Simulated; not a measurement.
# 1T-SiS2 monolayer in a perpendicular field

Aim: how the 1T-SiS2 monolayer screens a field along its normal, and what the field does to its bands. A positive field points along +c.

Method: plane-wave DFT, PBE-D3(BJ), built-in PAW (set soft_1); PAW set soft_1.

This is a report of a sequence of runs, with most program output left out.

### Step 1. The structure

The cell holds 3 atoms: 2 S and 1 Si. Its edges and angles: a = 3.300 Å, b = 3.300 Å, c = 34.589 Å, α = 90.0°, β = 90.0°, γ = 120.0°. Vacuum lies along c.

### Step 2. Relaxation

The starting cell is a guess, so the in-plane lattice and the atoms are relaxed first, with the slab cut off from its images along the normal.

input.yaml reads:

```yaml
crystal:
  lattice:
    - [3.3, 0.0, 0.0]
    - [-1.65, 2.8578838325, 0.0]
    - [0.0, 0.0, 34.5888543835]
  atoms:
    - { symbol: S, position: [0.6666666667, 0.3333333333, 0.4741411733] }
    - { symbol: Si, position: [0.0, 0.0, 0.5] }
    - { symbol: S, position: [0.3333333333, 0.6666666667, 0.5258588267] }
  periodic: [true, true, false]
kpoints:
  mp_grid: { grid: [12, 12, 1] }
hamiltonian:
  xc: pbe
  dispersion: d3bj
  pseudopotentials: { kind: paw, paw: { folder: soft_1 } }
scf:
  occupations: { method: fermi_dirac, width: 0.05 }
  convergence: { dr2_threshold: 1.0e-09 }
relax:
  f_tol: 0.004
  max_steps: 90
  cell: {}
output:
  write_potential: true
  write_density: true
  volumetric_format: npy
```

On the command line:

```console
> dft run input.yaml --threads 2 --pin off --max-ram 3072MiB --backend cpu --events-out ev --progress --plain --runs-dir out
```

Run time: 16 s. Hardware: 2 threads of Arm Neoverse V2, shared host; peak memory 0.5 GiB.

Relaxation path:

```
step  energy less that of the first step (eV)  largest force component (eV/Å)  volume (Å³)
   1                                   0.0000                          6.3863       326.21
   2                                  -2.0529                          3.4876       330.91
   3                                  -2.8347                          0.5737       325.35
   4                                  -2.8580                          0.1310       319.40
   5                                  -2.8594                          0.0057       320.70
   6                                  -2.8594                          0.0007       320.70
  7*                                  -2.8593                          0.0007       320.70
```

Relaxation steps marked * repeat the geometry before them on a plane-wave basis chosen anew for their cell, so energy and pressure can jump there.

The run keeps the 12 symmetry operations that it works with, so distortions that break them were not tested.

| cell as run | before | after | change |
| --- | --- | --- | --- |
| a (Å) | 3.300 | 3.272 | -0.8 % |
| b (Å) | 3.300 | 3.272 | -0.8 % |

The atoms that moved most (Å, along periodic axes as changes of fractional coordinates times the final cell, across vacuum about the mean position):

```csv
atom,dx,dy,dz,length
S1,0.000,0.000,-0.431,0.431
S3,0.000,0.000,0.431,0.431
```

Final coordinates:

```cif
data_structure
_symmetry_space_group_name_H-M 'P 1'
_symmetry_Int_Tables_number 1
_cell_length_a 3.2720
_cell_length_b 3.2720
_cell_length_c 34.5889
_cell_angle_alpha 90.000
_cell_angle_beta 90.000
_cell_angle_gamma 120.000
_cell_volume 320.70
loop_
_atom_site_label
_atom_site_type_symbol
_atom_site_fract_x
_atom_site_fract_y
_atom_site_fract_z
_atom_site_occupancy
S1 S 0.66667 0.33333 0.46169 1
Si2 Si 0.00000 0.00000 0.50000 1
S3 S 0.33333 0.66667 0.53831 1
```

The lattice constant a goes from 3.300 to 3.272 Å.

### Step 3. Atoms held, field 0

A sawtooth potential applies the field, turning back in the middle of the vacuum. With the dipole correction the typed value is the field outside the slab. The induced dipole is small, so the SCF threshold is tight.

The cell differs from the one that the last finished run ended in (c 34.589 → 20.650 Å).

input.yaml reads:

```yaml
crystal:
  lattice:
    - [3.272008372, 0.0, 0.0]
    - [-1.636004186, 2.8336423715, 0.0]
    - [0.0, 0.0, 20.6500907399]
  atoms:
    - { symbol: S, position: [0.6666666667, 0.3333333333, 0.435833436] }
    - { symbol: Si, position: [0.0, 0.0, 0.5] }
    - { symbol: S, position: [0.3333333333, 0.6666666667, 0.564166564] }
kpoints:
  mp_grid: { grid: [18, 18, 1] }
  band_path:
    path: [[0, 0, 0], [0.5, 0, 0], [0.33333333, 0.33333333, 0], [0, 0, 0]]
    npoints: 16
hamiltonian:
  xc: pbe
  dispersion: d3bj
  pseudopotentials: { kind: paw, paw: { folder: soft_1 } }
scf:
  occupations: { method: fermi_dirac, width: 0.02585 }
  convergence: { dr2_threshold: 1.0e-10 }
efield:
  axis: 3
  dipole_correction: true
  ramp_position: 0.97
  ramp_width: 0.06
  amplitude: 0
output:
  dos: { projected: true, e_range: [-6, 5] }
  write_potential: true
  write_density: true
  volumetric_format: npy
  elf: true
```

Run time: 7.5 s. Hardware: 2 threads; peak memory 0.41 GiB.

This step gave:

```
gap on the k-mesh                  : 1.386 eV
dipole along the normal            : -3.21e-7 e·Å
gap along the path                 : 1.376 eV
smallest direct gap along the path : 2.010 eV
ionisation energy, upper face      : 6.389 eV
electron affinity, upper face      : 5.013 eV
gap, the smaller of path and mesh  : 1.376 eV
```

Running mean over a fixed 2.7 Å (it still follows the layers) of the planar mean; the ramp of the sawtooth is left out. The electron's electrostatic potential energy less the Fermi level by z:

```
z (Å)  electron's electrostatic potential energy less the Fermi level (eV)
  3.0                                                                 5.69
  3.5                                                                 5.69
  4.0                                                                 5.69
  4.5                                                                 5.69
  5.0                                                                 5.69
  5.5                                                                 5.68
  6.0                                                                 5.66
  6.5                                                                 5.53
  7.0                                                                 4.90
  7.5                                                                 2.93
  8.0                                                                0.354
  8.5                                                                -2.12
  9.0                                                                -4.67
  9.5                                                                -6.96
 10.0                                                                -8.12
 10.5                                                                -8.23
 11.0                                                                -7.46
 11.5                                                                -5.41
 12.0                                                                -2.88
 12.5                                                               -0.402
 13.0                                                                 2.17
 13.5                                                                 4.45
 14.0                                                                 5.43
 14.5                                                                 5.64
 15.0                                                                 5.68
 15.5                                                                 5.69
 16.0                                                                 5.69
 16.5                                                                 5.69
 17.0                                                                 5.69
 17.5                                                                 5.69
```

The density of states has structure finer than the step of the table below, so its rows give means over 0.25 eV, whole bins alone (the curve runs from -6 to 2.66 eV). Peaks (eV: height): -3.490: 4.70, -1.640: 8.14, -1.290: 8.89, 2.440: 4.11.

The density of states by energy, zero at the Fermi level of the run, which the smearing sets inside the gap; means over each step:

```csv
energy (eV),density of states (states/eV a cell)
-5.75,0.875
-5.50,0.989
-5.25,0.967
-5.00,1.01
-4.75,1.24
-4.50,1.38
-4.25,1.38
-4.00,1.47
-3.75,2.14
-3.50,2.59
-3.25,1.32
-3.00,0.860
-2.75,0.767
-2.50,1.18
-2.25,2.06
-2.00,2.28
-1.75,4.28
-1.50,2.99
-1.25,3.72
-1.00,1.47
-0.75,0.666
-0.50,0
-0.25,0
0.00,0
0.25,0
0.50,0
0.75,0.229
1.00,0.450
1.25,0.470
1.50,0.528
1.75,0.598
2.00,0.681
2.25,0.918
2.50,1.68
```

Projected DOS per atom over height of the atomic layer and energy from the Fermi level. Layers: S Si S from below.

Ten even steps from '0' (0.00 states/eV) to '9' (1.88 states/eV), each cell a mean:
```
121
010
010
010
000
000
000
000
101
505
909
707
404
101
111
424
323
212
212
111
111
111
```
Columns: height of the atomic layer (Å) from 9 to 11.7; rows upwards: energy from the Fermi level (eV) from -5.96 to 2.59.

The electronic bands at the labelled points (eV, zero at the Fermi level of the run, which the smearing sets inside the gap):

```csv
point,band 5,band 6,band 7,band 8,band 9,band 10,band 11,band 12
Γ,-1.14,-1.14,-1.06,-1.06,3.31,3.93,4.54,4.54
halfway,-3.25,-2.89,-1.66,-0.89,2.16,4.86,5.43,5.90
M,-3.70,-3.32,-1.82,-1.33,0.68,4.42,4.56,5.78
halfway,-5.03,-3.79,-2.02,-1.63,2.04,5.22,5.74,5.77
K,-5.61,-5.15,-1.83,-1.83,2.43,5.79,5.79,7.15
halfway,-4.53,-2.46,-2.15,-1.30,3.02,4.90,5.66,6.12
Γ,-1.14,-1.14,-1.06,-1.06,3.31,3.93,4.54,4.54
```

ELF in the ca plane at fractional y = 0.000, with atoms of Si within 0.2 Å of it. It is the smooth field of the valence electrons, not physical close to the nuclei.

Values, 5 rows by 16 columns, each cell a mean:
```
0.00 0.00 0.00 0.00 0.00 0.01 0.06 0.29 0.42 0.45 0.21 0.04 0.00 0.00 0.00 0.00
0.00 0.00 0.00 0.00 0.00 0.06 0.43 0.67 0.52 0.59 0.64 0.34 0.03 0.00 0.00 0.00
0.00 0.00 0.00 0.00 0.00 0.12 0.63 0.75 0.41 0.51 0.76 0.53 0.07 0.00 0.00 0.00
0.00 0.00 0.00 0.00 0.00 0.04 0.29 0.57 0.55 0.60 0.52 0.22 0.02 0.00 0.00 0.00
0.00 0.00 0.00 0.00 0.00 0.00 0.03 0.22 0.36 0.37 0.14 0.02 0.00 0.00 0.00 0.00
```
Columns run along c (16.0 Å, from fractional 0.08 to 0.86 of the cell), rows up along a (3.3 Å). Atoms in or near the plane, at fractional coordinates: Si at (0.50, 0.00).

Valence density in the ca plane at fractional y = 0.000, with atoms of Si within 0.2 Å of it. It is the smooth field of the valence electrons, not physical close to the nuclei.

Values in e/Å³, 5 rows by 16 columns, each cell a mean:
```
0.00 0.00 0.00 0.00 0.00 0.00 0.03 0.19 0.30 0.32 0.14 0.02 0.00 0.00 0.00 0.00
0.00 0.00 0.00 0.00 0.00 0.01 0.08 0.36 0.34 0.37 0.31 0.05 0.00 0.00 0.00 0.00
0.00 0.00 0.00 0.00 0.00 0.01 0.12 0.46 0.29 0.35 0.41 0.07 0.00 0.00 0.00 0.00
0.00 0.00 0.00 0.00 0.00 0.00 0.07 0.29 0.36 0.37 0.24 0.04 0.00 0.00 0.00 0.00
0.00 0.00 0.00 0.00 0.00 0.00 0.03 0.16 0.26 0.28 0.12 0.02 0.00 0.00 0.00 0.00
```
Columns run along c (16.0 Å, from fractional 0.08 to 0.86 of the cell), rows up along a (3.3 Å). Atoms in or near the plane, at fractional coordinates: Si at (0.50, 0.00).

Electrostatic potential energy in the ca plane at fractional y = 0.000, with atoms of Si within 0.2 Å of it. With pseudopotentials it is smooth inside the atoms' cores, unlike the true potential.

Ten even steps from '0' (-25 eV) to '9' (4 eV), each cell a mean:
```
99999999999999999999861010168999999999999999
99999999999999999998874101578999999999999999
99999999999999999998777666777899999999999999
99999999999999999987567888765789999999999999
99999999999999999987667777766789999999999999
99999999999999999998776434677899999999999999
99999999999999999999872000378999999999999999
99999999999999999999860040068999999999999999
```
Columns run along c (16.0 Å, from fractional 0.08 to 0.86 of the cell; values clipped at the 3rd and 97th percentile), rows up along a (3.3 Å). Atoms in or near the plane, at fractional coordinates: Si at (0.50, 0.00).

The gap is 1.38 eV, with the valence edge 6.39 eV and the conduction edge 5.01 eV under the upper vacuum level.

### Step 4. Single point, field 0.1 V/Å

Changes to input.yaml since step 3:

```diff
@@ -24,7 +24,6 @@
   dipole_correction: true
-  ramp_position: 0.97
-  ramp_width: 0.06
-  amplitude: 0
+  ramp_position: 0.9395
+  ramp_width: 0.1211
+  amplitude: 0.1
 output:
-  dos: { projected: true, e_range: [-6, 5] }
   write_potential: true
@@ -32,2 +31 @@
   volumetric_format: npy
-  elf: true
```

The job ended after 7.4 s (2 threads; peak memory 0.38 GiB; 15 s of CPU time).

The dipole is 0.0235 e·Å, and the gap 1.376 eV.

### Step 5. Atoms held, field -0.1 V/Å

Changes to input.yaml since step 4:

```diff
@@ -26,3 +26,3 @@
   ramp_width: 0.1211
-  amplitude: 0.1
+  amplitude: -0.1
 output:
```

Wall time 7.3 s (2 threads); peak memory 0.38 GiB.

The dipole is -0.0235 e·Å, and the gap 1.376 eV.

### Step 6. Response, atoms held

This step: plane-wave DFT, PBE-D3(BJ), built-in PAW (set soft_1); response to a field along the normal, atoms held; PAW set soft_1.

The dipoles give the slope, and the difference of two potentials shows where the field is screened.

Numbers from this step:

```yaml
equivalent_conductor_thickness_p_eps_0ae: 4.589 Å
distance_between_the_outer_atoms: 2.650 Å
```

Dipole of the cell against applied field:

| applied field (V/Å) | dipole of the cell (e·Å) |
| --- | --- |
| -0.1000 | -0.0235 |
| 0.0000 | -3.2e-7 |
| 0.1000 | 0.0235 |

Local field over the applied field, running mean. From the potentials at -0.1 and 0.1 V/Å; running mean over 2.5 Å. Table of local field over applied field by z:

| z (Å) | local field over applied field |
| --- | --- |
| 4.02 | 1.000 |
| 4.45 | 0.999 |
| 4.88 | 0.998 |
| 5.31 | 0.994 |
| 5.74 | 0.985 |
| 6.17 | 0.962 |
| 6.60 | 0.911 |
| 7.03 | 0.816 |
| 7.46 | 0.683 |
| 7.89 | 0.532 |
| 8.32 | 0.374 |
| 8.75 | 0.238 |
| 9.18 | 0.152 |
| 9.61 | 0.104 |
| 10.04 | 0.0749 |
| 10.61 | 0.0749 |
| 11.04 | 0.104 |
| 11.47 | 0.152 |
| 11.90 | 0.238 |
| 12.33 | 0.374 |
| 12.76 | 0.532 |
| 13.19 | 0.683 |
| 13.62 | 0.816 |
| 14.05 | 0.911 |
| 14.48 | 0.962 |
| 14.91 | 0.985 |
| 15.34 | 0.994 |
| 15.77 | 0.998 |
| 16.20 | 0.999 |
| 16.63 | 1.000 |

Electrons, planar mean, per unit field. Table of induced electron density by z:

| z (Å) | induced electron density (e/Å³ per V/Å) |
| --- | --- |
| 4.02 | 9.0e-7 |
| 4.45 | 2.7e-6 |
| 4.88 | 8.1e-6 |
| 5.31 | 2.3e-5 |
| 5.74 | 6.5e-5 |
| 6.17 | 1.7e-4 |
| 6.60 | 4.4e-4 |
| 7.03 | 0.00104 |
| 7.46 | 0.00219 |
| 7.89 | 0.00351 |
| 8.32 | 0.00303 |
| 8.75 | 0.00120 |
| 9.18 | 0.00120 |
| 9.61 | -7.7e-4 |
| 10.04 | -0.00168 |
| 10.61 | 0.00168 |
| 11.04 | 7.7e-4 |
| 11.47 | -0.00120 |
| 11.90 | -0.00120 |
| 12.33 | -0.00303 |
| 12.76 | -0.00351 |
| 13.19 | -0.00219 |
| 13.62 | -0.00104 |
| 14.05 | -4.4e-4 |
| 14.48 | -1.7e-4 |
| 14.91 | -6.5e-5 |
| 15.34 | -2.3e-5 |
| 15.77 | -8.1e-6 |
| 16.20 | -2.7e-6 |
| 16.63 | -9.0e-7 |

The smaller of the gaps on the path and on the k-mesh, counted as 0 under 0.03 eV. The gap stays at 1.38 eV for applied field from -0.1 to 0.1 V/Å.

By hand: between -0.1 and 0.1 V/Å the dipole changes by 0.04702 e·Å, a slope of 0.2351 e·Å²/V. A perfect conductor of thickness t has p = ε₀AEt, so t = 180.95 × 0.2351 / 9.272 = 4.59 Å (e/ε₀ = 180.95 V·Å, A in Å²).

The induced dipole is that of a conductor 4.59 Å thick.

### Step 7. Results

| Quantity | Value |
| --- | --- |
| gap without field | 1.38 eV |
| ionisation energy, upper face | 6.39 eV |
| electron affinity, upper face | 5.01 eV |
| equivalent conductor thickness, atoms held | 4.59 Å |

What this shows: The induced dipole equals that of a perfect conductor 4.59 Å thick, while the outer atoms lie 2.65 Å apart; an out-of-plane ε follows only once a thickness t is chosen, by 1 − 1/ε = 4.59 Å / t. The gap stays within 0.01 eV of 1.38 eV over the fields run, up to 0.1 V/Å in size. Semilocal functionals give gaps that are too small, and excitons are not included.

[Logs are printed without paths, hosts, clocks, repeated set-up lines and the standing remarks that a program may print on its own settings, such as how far it seeks lower states.]

[Hosts, paths, dates, database ids (printed as entryN), source tags and the programs' standing remarks are cut or masked in the printed files.]

[Maps of the electrostatic potential energy from the program leave out the sawtooth potential of an applied field or a dipole correction, so their vacuum need not be flat; planar profiles and work functions include it.]
